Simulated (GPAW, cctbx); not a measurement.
## Bonding in MnO as X-rays see it

Question: by how much does bonding change the X-ray structure factors of MnO, how firmly does DFT give the change, and what does a routine refinement make of it?

The structure was built from the rock-salt structure type, with a starting volume within about 10 % of a database entry's, and then relaxed; it need not be the stable form. All numbers below are calculated.

**1. Relax the structure**

The density hangs on the geometry, so cell and atoms are relaxed first, with the symmetry held. The cutoff is set higher than for the density because stress converges slowly with plane waves.

Settings: GPAW 26.7.0, PBE, 900 eV, 6×6×6 k-points, Fermi–Dirac width 0.05 eV, spin-polarised, BFGS to 0.03 eV/Å.

```text
cell
1.0
     0.000000000    2.181006233    2.181006233
     2.181006233    0.000000000    2.181006233
     2.181006233    2.181006233    0.000000000
Mn O
1 1
Direct
0.000000000 0.000000000 0.000000000
0.500000000 0.500000000 0.500000000
```

```console
$ OMP_NUM_THREADS=1 mpirun -n 4 gpaw python run.py > gpaw.log
```

```text
BFGS:    0      -17.148356        0.693968
BFGS:    1      -17.166295        0.511701
BFGS:    2      -17.188777        0.034892
BFGS:    3      -17.188897        0.002383
cell  3.1464 3.1464 3.1464  60.00 60.00 60.00
volume 22.025 A^3, largest force 0.000 eV/A, largest stress 0.03 GPa
```

After 3 steps the volume has changed by +6.1 % and the energy by -0.041 eV; the largest stress left is 0.03 GPa. It took 48 s on 4 cores of Arm Neoverse N1 (shared host), peak memory 0.83 GiB.

Relaxed structure: Fm-3m (no. 225), a = 4.4496 Å, b = 4.4496 Å, c = 4.4496 Å, α = 90.00°, β = 90.00°, γ = 90.00°.

```
atom  mult.    x  y  z
 Mn1      4    0  0  0
  O1      4  1/2  0  0
```

**2. Density and charge transfer**

X-rays see the whole electron density, so the PAW density is rebuilt with its core regions. Subtracting spherical free atoms from the same code cancels the cores and leaves the deformation density Δρ, the part due to bonding.

Settings: PBE, 550 eV, 7×7×7 k-points, Fermi–Dirac width 0.05 eV, spin-polarised; primitive cell of 2 atoms.

```console
$ OMP_NUM_THREADS=1 mpirun -n 4 gpaw python run.py > gpaw.log
```

```text
|iter:   1|       0s |  -17.612689 | +0.07 |       |  +4.0033|
|iter:   2|       0s |  -17.389445 | -1.83 | -0.93 |  +4.0395|
|iter:   3|       2s |  -16.944228 | -1.93 | -0.98 |  +4.3343|
...
|iter:   8|       6s |  -16.980666c| -6.41 | -3.37 |  +4.6956|
|iter:   9|       7s |  -16.980666c| -7.24 | -3.94 |  +4.6955|
|iter:  10|       7s |  -16.980666c| -8.00c| -4.74c|  +4.6955|
```

```text
grid (36, 36, 36)  electrons 33.000  moved by bonding 0.484 e
deformation density beyond 0.5 A of the nuclei: max 0.138, min -0.059 e/A^3
atom        x       y       z   Voronoi charge  moment
Mn1    0.0000  0.0000  0.0000      0.256       4.19
O 2    0.5000  0.5000  0.5000     -0.256       0.16
mean inner potential of superposed free atoms 20.071 V
total magnetic moment 4.695 muB
```

Deformation density in a plane through the shortest contact of the Mn atom at the origin, in 0.01 e/Å³ (clipped at ±99); x from -1.6 to 3.8 Å, y from 2.4 down to -2.4 Å:

```text
  4  -2   7  13   .   .  13   6  -3   7   .   .   9  -3   4  12
  3  -2   7  13   .   .  12   5  -3   5   .   .   8  -4   4  11
 -5  -3   1   7  12  11   7   0  -4  -5   3   4  -4  -4  -1   6
 -3  -4  -2   0   3   3  -1  -3  -4  -3  -2  -1  -3  -4  -3  -1
  3  -2  -4  -5  -3  -3  -5  -4  -1   4   8   8   5  -1  -4  -5
  8   2  -4   3   .  11   1  -4   3   9   .   .  11   5  -3  -1
 13   5  -3  10   .   .   8  -3   6  13   .   .  12   8  -2   5
  8   2  -4   3   .  11   1  -4   3  10   .   .  11   5  -3  -1
  3  -2  -4  -5  -3  -3  -5  -4  -1   4   8   8   5  -1  -4  -5
 -3  -4  -3   0   3   3  -1  -3  -4  -3  -2  -1  -3  -4  -3  -1
 -5  -3   1   7  12  12   6   0  -4  -5   3   4  -4  -4  -1   6
  3  -2   7  13   .   .  12   5  -3   5   .   .   8  -4   4  11
  4  -2   7  12   .   .  13   6  -3   6   .   .   9  -3   4  12
```

Atoms in or within 0.15 Å of the plane: Mn (2.2, 2.2), Mn (2.2, -2.2), Mn (0.0, 0.0), O (2.2, 0.0), O (0.0, 2.2), O (0.0, -2.2) Å. Dots mark points within about 0.45 Å of a nucleus; large values next to them are atomic features.

O gains most (-0.26 e) and Mn loses most (+0.26 e), as electronegativity suggests. Such charges fall far short of formal ones, since overlapping free atoms already put density on their neighbours. Along the shortest contact from the Mn atom at the map's origin, Mn–O at 2.22 Å, Δρ is +0.01 e/Å³ at the midpoint and highest, +0.13, 1.62 Å from Mn (points within 0.5 Å of a nucleus left out): little sits at the middle, as in a polar contact, whose build-up shifts to the more electronegative atom. At the midpoints of other shortest contacts it is -0.03 (Mn–Mn, 3.15 Å) e/Å³. Point values carry grid noise of about 0.01 e/Å³. The cell's moment is 4.70 μB; the largest inside an atomic sphere is 4.19 μB. The run needed 10 iterations, 21 s.

**3. From the density to structure factors**

The Fourier components of Δρ, added to those of the free atoms, give the static X-ray structure factors; the Mott–Bethe relation turns them into the Fourier components V of the potential that fast electrons feel.

```text
static structure factors of the conventional cell: F in electrons, V (Mott-Bethe) in volts
   h  k  l      d  |F| table  |F| free   |F| DFT   change   |V| free  |V| DFT  change %
   1  1  1  2.5690    53.940    53.782    53.094   -0.688     4.882    5.118      4.8
   0  2  0  2.2248    93.606    93.096    94.434    1.339    10.019    9.674     -3.4
   0  2  2  1.5732    76.521    76.270    76.719    0.449     7.176    7.118     -0.8
   1  3  1  1.3416    41.910    41.801    42.156    0.355     2.453    2.420     -1.4
   2  2  2  1.2845    65.612    65.576    65.669    0.093     5.702    5.694     -0.1
   0  4  0  1.1124    58.023    58.095    58.198    0.103     4.758    4.751     -0.1
   1  3  3  1.0208    34.591    34.609    34.734    0.125     1.810    1.804     -0.4
   0  4  2  0.9950    52.483    52.616    52.614   -0.002     4.089    4.089      0.0
   2  4  2  0.9083    48.310    48.478    48.439   -0.040     3.585    3.587      0.0
```

The largest X-ray change is +1.34 e on 020, 1.4 % of |F|. For electrons V goes as (Z − F)/g², so a change of F counts against Z − F, which is small at low angle and wherever the atoms' terms cancel: |V| of 111 moves by +4.8 % (4.88 to 5.12 V) against -1.3 % in |F|. The last three rows change by 0.12 e or less, against 1.34 e at the top: the effect is concentrated at low angle. The tabulated Hartree–Fock atoms differ from the free DFT atoms by up to 0.51 e, so the choice of reference atom matters too.

**4. Which functional?**

The same geometry is run with other functionals, to see whether the bonding signal is larger than the spread between approximations. Free atoms are LDA for LDA and PBE otherwise; meta-GGAs and hybrids keep PBE cores. Any other changed setting is in the row's label.

| run | ΔF 020 (e) | ΔF 111 (e) | ΔF 022 (e) | q(O) (e) | moved (e) | time |
| --- | --- | --- | --- | --- | --- | --- |
| PBE | +1.339 | -0.688 | +0.449 | -0.256 | 0.484 | 21 s |
| LDA | +1.212 | -0.623 | +0.383 | -0.235 | 0.444 | 15 s |
| RPBE | +1.407 | -0.715 | +0.488 | -0.268 | 0.510 | 16 s |
| r2SCAN | +1.637 | -0.818 | +0.564 | -0.311 | 0.588 | 32 s |
| PBE 4×4×4 | +1.342 | -0.691 | +0.446 | -0.257 | 0.484 | 13 s |
| PBE 300 eV | +0.972 | -0.412 | +0.045 | -0.227 | 0.568 | 11 s |
| PBE 750 eV | +1.344 | -0.692 | +0.458 | -0.256 | 0.480 | 17 s |
| PBE 3×3×3 | +1.279 | -0.694 | +0.437 | -0.254 | 0.470 | 12 s |
| PBE 150 eV (unsound) | -1.513 | +1.534 | -2.620 | +0.078 | 1.138 | 10 s |

At the base's settings ΔF(020) spans +1.212 to +1.637 e, a spread of 32 % of the PBE value; over the three listed reflections the spread is at most 40 %, so the sign holds and the size hangs on the functional. HSE06 4×4×4 gave no result (timeout). The run marked unsound (cutoff far too low) misses ΔF(020) by 2.852 e. Times are from shared hosts.

**5. Refining ordinary atoms against data with bonding**

Routine crystallography fits spherical atoms. To see the bias, intensities are simulated from tabulated atoms plus the DFT change ΔF, so that bonding alone can misfit (724 reflections of the full sphere, merged to the counts below, to 0.5 Å, 0.5 % proportional noise plus counting noise, assumed isotropic U as listed, Δρ smeared by the mean U) and refined with cctbx over different ranges.

```csv
range,data,R1,GooF,U Mn1 (true 0.0098),U O1 (true 0.0136),largest shift (Å),"Δρ max, min (e/Å³)"
all data,34,0.0039,2.83,0.0099,0.0137,0.0000,"0.12, -0.07"
"low resolution, d > 0.84",11,0.0046,4.84,0.0100,0.0139,0.0000,"0.11, -0.05"
"high order, d < 0.75",21,0.0022,1.08,0.0097,0.0136,0.0000,"0.04, -0.03"
"occupancies free, d > 0.7",16,0.0038,3.04,0.0100,0.0149,0.0000,"0.09, -0.04"
```

With all data GooF is 2.83, so the misfit of spherical atoms stands above the noise; the top residual peak lies 0.00 Å from O and 2.22 Å from Mn, on the atom. No U is off by more than 3 s.u. at low resolution. Symmetry fixes every coordinate, so the shifts are zero by construction. With Mn1 held at 1 and the scale free, the other occupancies refine to O1 1.027(0.008), on sites that are all full: they absorb part of the misfit, and only ratios to the fixed site mean anything.

**6. Answer**

Bonding moves 0.48 e in the primitive cell of MnO and changes the structure factors of the conventional cell in the table above by at most 1.34 e (020, 1.4 %). The shortest bond, Mn–O, has Δρ = +0.01 e/Å³ at its midpoint, low for a shared bond; with the charge transfer this is a polar contact. At the base's settings ΔF(020) spans +1.212 to +1.637 e, a spread of 32 % of the PBE value; over the three listed reflections the spread is at most 40 %, so the sign holds and the size hangs on the functional. With all data GooF is 2.83, so the misfit of spherical atoms stands above the noise. Limits: static density, frozen cores, no spin–orbit coupling; a ferromagnetic start is the only order tried, and the real ground state may be antiferromagnetic or insulating; no Hubbard U on Mn.

[Outputs are excerpts: Python notices, other lines and further rows are left out; steps that failed or that the build refused (PBEsol, TPSS) are not shown.]

[Logs are printed without paths, hosts, clocks, repeated set-up lines and the standing remarks that a program may print on its own settings, such as how far it seeks lower states.]
